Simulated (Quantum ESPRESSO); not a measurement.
# Cu2O (Cuprite): parallel and opposed starts

Wanted: the moments of Cu2O (Cuprite) and the energy of each order that was tried.

Main program and level: Quantum ESPRESSO 7.5; PBE with U = 6 eV on Cu d (ortho-atomic projectors); plane waves with GBRV 1.5 PBE potentials, no spin-orbit coupling.

The database entry behind the starting cell differs from later determinations by our own check (0.1 to 0.3 % short, probably kX units), so it need not match the best structure at ambient conditions.

### 1. The starting structure

Symmetry: Pn-3m, No. 224, cubic system. The conventional cell has a = 4.260 Å, b = 4.260 Å, c = 4.260 Å, α = 90.00°, β = 90.00°, γ = 90.00°. Cu has 2 O at 1.84 Å nearest. Nearest to O lie 4 Cu at 1.84 Å. Farther neighbours and most contacts between anions are not listed.

The cell comes from the Crystallography Open Database.

### 2. Start 1: ferro ++++

The signs are those of the starting moments on the seeded atoms, the atoms that are given a moment.

The input, pw.in:

```
&CONTROL
  calculation = 'scf'
  prefix = 'pwscf'
  outdir = './tmp'
  pseudo_dir = './pseudo'
  disk_io = 'nowf'
/
&SYSTEM
  ibrav = 0
  celldm(1) = 8
  nat = 6
  ntyp = 2
  ecutwfc = 40
  ecutrho = 280
  nbnd = 58
  occupations = 'smearing'
  smearing = 'fd'
  degauss = 0.00367493
  nspin = 2
  starting_magnetization(1) = 0.0526
  starting_magnetization(2) = 0
/
&ELECTRONS
  conv_thr = 1.2d-08
  electron_maxstep = 150
  mixing_beta = 0.3
/
ATOMIC_SPECIES
Cu     63.5460 cu_pbe_v1.2.uspp.F.UPF
O      15.9990 o_pbe_v1.2.uspp.F.UPF
CELL_PARAMETERS alat
   1.0062791613632    0.0000000000000    0.0000000000000
   0.0000000000000    1.0062791613632    0.0000000000000
   0.0000000000000    0.0000000000000    1.0062791613632
ATOMIC_POSITIONS crystal
Cu      0.2500000000    0.2500000000    0.2500000000
Cu      0.2500000000    0.7500000000    0.7500000000
Cu      0.7500000000    0.7500000000    0.2500000000
Cu      0.7500000000    0.2500000000    0.7500000000
O       0.0000000000    0.0000000000    0.0000000000
O       0.5000000000    0.5000000000    0.5000000000
K_POINTS automatic
6 6 6 0 0 0
HUBBARD {ortho-atomic}
U Cu-3d 6.0000
```

Run with:

```console
OMP_NUM_THREADS=1 mpirun -n 4 pw.x -nk 4 -in pw.in > pw.out
```

Log:

```text
Program PWSCF v.7.5 starts

     Message from routine setup:
     using ibrav=0 with symmetry is DISCOURAGED, use correct ibrav instead

     K-points division:     npool     =       4
     Subspace diagonalization in iterative solution of the eigenvalue problem:

     G-vector sticks info
     --------------------
     sticks:   dense  smooth     PW     G-vecs:    dense   smooth      PW
     Sum        1449     829    249                41347    17845    2969

     Using Slab Decomposition

     bravais-lattice index     =            0
     lattice parameter (alat)  =       8.0000  a.u.
     unit-cell volume          =     521.7055 (a.u.)^3
     number of atoms/cell      =            6
     number of atomic types    =            2
     number of electrons       =        88.00
     number of Kohn-Sham states=           58
     kinetic-energy cutoff     =      40.0000  Ry
     charge density cutoff     =     280.0000  Ry
     scf convergence threshold =      1.2E-08
     mixing beta               =       0.3000
     number of iterations used =            8  plain     mixing
     Exchange-correlation= SLA  PW   PBE  PBE
                           (   1   4   3   4   0   0   0)
     Hubbard projectors: ortho-atomic
     Hubbard parameters of DFT+U (Dudarev formulation) in eV:
     U(Cu-3d) =  6.0000

     Internal variables: lda_plus_u =T, lda_plus_u_kind = 0

     Internal variables: orbital_resolved =F, hub_pot_fix =F, apply_U = F

     celldm(1)=   8.000000  celldm(2)=   0.000000  celldm(3)=   0.000000
     celldm(4)=   0.000000  celldm(5)=   0.000000  celldm(6)=   0.000000

     crystal axes: (cart. coord. in units of alat)
               a(1) = (   1.006279   0.000000   0.000000 )
               a(2) = (   0.000000   1.006279   0.000000 )
               a(3) = (   0.000000   0.000000   1.006279 )

     reciprocal axes: (cart. coord. in units 2 pi/alat)
               b(1) = (  0.993760  0.000000  0.000000 )
               b(2) = (  0.000000  0.993760  0.000000 )
               b(3) = (  0.000000  0.000000  0.993760 )

     PseudoPot. # 1 for Cu read from file:
     cu_pbe_v1.2.uspp.F.UPF
     Pseudo is Ultrasoft + core correction, Zval = 19.0
     Generated by new atomic code, or converted to UPF format
     Using radial grid of  867 points,  6 beta functions with:
                l(1) =   0
                l(2) =   0
                l(3) =   1
                l(4) =   1
                l(5) =   2
                l(6) =   2
     Q(r) pseudized with  8 coefficients,  rinner =    1.150   1.150   1.150
                                                       1.150   1.150

     PseudoPot. # 2 for O  read from file:
     o_pbe_v1.2.uspp.F.UPF
     Pseudo is Ultrasoft + core correction, Zval =  6.0
     Generated by new atomic code, or converted to UPF format
     Using radial grid of  737 points,  5 beta functions with:
                l(1) =   0
                l(2) =   0
                l(3) =   1
                l(4) =   1
                l(5) =   2
     Q(r) pseudized with  8 coefficients,  rinner =    0.900   0.900   0.900
                                                       0.900   0.900

     atomic species   valence    mass     pseudopotential
     Cu               19.00    63.54600     Cu( 1.00)
     O                 6.00    15.99900     O ( 1.00)

     Starting magnetic structure
     atomic species   magnetization
     Cu              0.053
     O               0.000

     48 Sym. Ops., with inversion, found (24 have fractional translation)

   Cartesian axes

     site n.     atom                  positions (alat units)
         1        Cu     tau(   1) = (   0.2515698   0.2515698   0.2515698  )
         2        Cu     tau(   2) = (   0.2515698   0.7547094   0.7547094  )
         3        Cu     tau(   3) = (   0.7547094   0.7547094   0.2515698  )
         4        Cu     tau(   4) = (   0.7547094   0.2515698   0.7547094  )
         5        O      tau(   5) = (   0.0000000   0.0000000   0.0000000  )
         6        O      tau(   6) = (   0.5031396   0.5031396   0.5031396  )

     number of k points=    20  Fermi-Dirac smearing, width (Ry)=  0.0037
                       cart. coord. in units 2pi/alat
        k(    1) = (   0.0000000   0.0000000   0.0000000), wk =   0.0046296
        k(    2) = (   0.0000000   0.0000000   0.1656267), wk =   0.0277778
        k(    3) = (   0.0000000   0.0000000   0.3312533), wk =   0.0277778
        k(    4) = (   0.0000000   0.0000000  -0.4968800), wk =   0.0138889
        k(    5) = (   0.0000000   0.1656267   0.1656267), wk =   0.0555556
        [... 15 further k-points ...]

     Dense  grid:    41347 G-vectors     FFT dimensions: (  48,  48,  48)

     Smooth grid:    17845 G-vectors     FFT dimensions: (  36,  36,  36)

     Check: negative core charge=   -0.000002
     Generating pointlists ...
     new r_m :   0.1797 (alat units)  1.4379 (a.u.) for type    1
     new r_m :   0.1797 (alat units)  1.4379 (a.u.) for type    2

     Initial potential from superposition of free atoms

     starting charge      84.0000, renormalised to      88.0000

     STARTING HUBBARD OCCUPATIONS:

     =================== HUBBARD OCCUPATIONS ===================
     ------------------------ ATOM    1 ------------------------
     Tr[ns(  1)] (up, down, total) =   5.00000  3.00000  8.00000
     Atomic magnetic moment for atom   1 =   2.00000
     [... lines left out ...]
     ------------------------ ATOM    2 ------------------------
     Tr[ns(  2)] (up, down, total) =   5.00000  3.00000  8.00000
     Atomic magnetic moment for atom   2 =   2.00000
     [... lines left out ...]
     ------------------------ ATOM    3 ------------------------
     Tr[ns(  3)] (up, down, total) =   5.00000  3.00000  8.00000
     Atomic magnetic moment for atom   3 =   2.00000
     [... lines left out ...]
     ------------------------ ATOM    4 ------------------------
     Tr[ns(  4)] (up, down, total) =   5.00000  3.00000  8.00000
     Atomic magnetic moment for atom   4 =   2.00000
     [... lines left out ...]
     Number of occupied Hubbard levels =   32.0000

     Atomic wfc used for Hubbard projectors are orthogonalized

     Starting wfcs are   60 randomized atomic wfcs

     Self-consistent Calculation

     iteration #  1     ecut=    40.00 Ry     beta= 0.30
     Davidson diagonalization with overlap
     ethr =  1.00E-02,  avg # of iterations =  4.1

     =================== HUBBARD OCCUPATIONS ===================
     ------------------------ ATOM    1 ------------------------
     Tr[ns(  1)] (up, down, total) =   4.60606  3.55338  8.15944
     Atomic magnetic moment for atom   1 =   1.05268
     [... lines left out ...]
     ------------------------ ATOM    2 ------------------------
     Tr[ns(  2)] (up, down, total) =   4.60606  3.55338  8.15944
     Atomic magnetic moment for atom   2 =   1.05268
     [... lines left out ...]
     ------------------------ ATOM    3 ------------------------
     Tr[ns(  3)] (up, down, total) =   4.60606  3.55338  8.15944
     Atomic magnetic moment for atom   3 =   1.05268
     [... lines left out ...]
     ------------------------ ATOM    4 ------------------------
     Tr[ns(  4)] (up, down, total) =   4.60606  3.55338  8.15944
     Atomic magnetic moment for atom   4 =   1.05268
     [... lines left out ...]
     Number of occupied Hubbard levels =   32.6378

     total energy              =   -1674.77373395 Ry
     estimated scf accuracy    <      12.91382887 Ry

     total magnetization       =     4.05 Bohr mag/cell
     absolute magnetization    =     4.64 Bohr mag/cell

     iteration #  2     ecut=    40.00 Ry     beta= 0.30
     Davidson diagonalization with overlap
     ethr =  1.00E-02,  avg # of iterations =  2.8

     total energy              =   -1678.79120140 Ry
     estimated scf accuracy    <       4.02706795 Ry

     total magnetization       =     0.01 Bohr mag/cell
     absolute magnetization    =     0.90 Bohr mag/cell

     iteration #  3     ecut=    40.00 Ry     beta= 0.30
     Davidson diagonalization with overlap
     ethr =  4.58E-03,  avg # of iterations =  1.2

     total energy              =   -1679.00048307 Ry
     estimated scf accuracy    <       0.72337565 Ry

     total magnetization       =     0.17 Bohr mag/cell
     absolute magnetization    =     1.34 Bohr mag/cell

     [... further iterations left out ...]

     iteration # 12     ecut=    40.00 Ry     beta= 0.30
     Davidson diagonalization with overlap
     ethr =  1.97E-07,  avg # of iterations =  2.0

     total energy              =   -1679.18211498 Ry
     estimated scf accuracy    <       0.00000369 Ry

     total magnetization       =    -0.00 Bohr mag/cell
     absolute magnetization    =     0.01 Bohr mag/cell

     iteration # 13     ecut=    40.00 Ry     beta= 0.30
     Davidson diagonalization with overlap
     ethr =  4.20E-09,  avg # of iterations =  2.2

     total energy              =   -1679.18211802 Ry
     estimated scf accuracy    <       0.00000053 Ry

     total magnetization       =     0.00 Bohr mag/cell
     absolute magnetization    =     0.00 Bohr mag/cell

     iteration # 14     ecut=    40.00 Ry     beta= 0.30
     Davidson diagonalization with overlap
     ethr =  6.04E-10,  avg # of iterations =  1.7

     total energy              =   -1679.18211800 Ry
     estimated scf accuracy    <       0.00000037 Ry

     total magnetization       =     0.00 Bohr mag/cell
     absolute magnetization    =     0.00 Bohr mag/cell

     iteration # 15     ecut=    40.00 Ry     beta= 0.30
     Davidson diagonalization with overlap
     ethr =  4.17E-10,  avg # of iterations =  1.9

     Magnetic moment per site  (integrated on atomic sphere of radius R)
     atom   1 (R=0.180)  charge= 16.2913  magn=  0.0000
     atom   2 (R=0.180)  charge= 16.2913  magn=  0.0000
     atom   3 (R=0.180)  charge= 16.2913  magn=  0.0000
     atom   4 (R=0.180)  charge= 16.2913  magn=  0.0000
     atom   5 (R=0.180)  charge=  5.1342  magn=  0.0000
     atom   6 (R=0.180)  charge=  5.1342  magn=  0.0000

     End of self-consistent calculation

     =================== HUBBARD OCCUPATIONS ===================
     ------------------------ ATOM    1 ------------------------
     Tr[ns(  1)] (up, down, total) =   4.75720  4.75719  9.51439
     Atomic magnetic moment for atom   1 =   0.00001
     [... lines left out ...]
     ------------------------ ATOM    2 ------------------------
     Tr[ns(  2)] (up, down, total) =   4.75720  4.75719  9.51439
     Atomic magnetic moment for atom   2 =   0.00001
     [... lines left out ...]
     ------------------------ ATOM    3 ------------------------
     Tr[ns(  3)] (up, down, total) =   4.75720  4.75719  9.51439
     Atomic magnetic moment for atom   3 =   0.00001
     [... lines left out ...]
     ------------------------ ATOM    4 ------------------------
     Tr[ns(  4)] (up, down, total) =   4.75720  4.75719  9.51439
     Atomic magnetic moment for atom   4 =   0.00001
     [... lines left out ...]
     Number of occupied Hubbard levels =   38.0576

     [... lines left out ...]
     the Fermi energy is    10.3071 ev

!    total energy              =   -1679.18211807 Ry
     estimated scf accuracy    <          8.4E-09 Ry
     smearing contrib. (-TS)   =      -0.00000026 Ry
     internal energy E=F+TS    =   -1679.18211781 Ry

     The total energy is F=E-TS. E is the sum of the following terms:
     one-electron contribution =   -1306.59536642 Ry
     hartree contribution      =     697.74436101 Ry
     xc contribution           =    -170.33967076 Ry
     ewald contribution        =    -900.37744048 Ry
     Hubbard energy            =       0.38599884 Ry

     total magnetization       =     0.00 Bohr mag/cell
     absolute magnetization    =     0.00 Bohr mag/cell

     convergence has been achieved in  15 iterations

=------------------------------------------------------------------------------=
   JOB DONE.
=------------------------------------------------------------------------------=
```

It took 45 s on 4 MPI ranks of Arm Neoverse V1, shared host; peak memory 0.53 GiB.

The spin moment in the atom's sphere vanishes on all atoms.

This step gave:

```yaml
smearing_term_ts: 3.51e-6 eV
magnetization: 0 μB
absolute_magnetization: 0 μB
final_state: non-magnetic
```

[end of part 1 of 3]

[Logs and program files are shortened in this print: banners, set-up blocks, solver, clock and traceback lines can be left out without a mark of their own.]

[Logs are printed without paths, hosts, clocks, repeated set-up lines and the standing remarks that a program may print on its own settings, such as how far it seeks lower states.]

[Hosts, paths, dates, database ids (printed as entryN), source tags and the programs' standing remarks are cut or masked in the printed files.]

[Where a cell is said to come from a database of computed structures, the database is the Materials Project.]
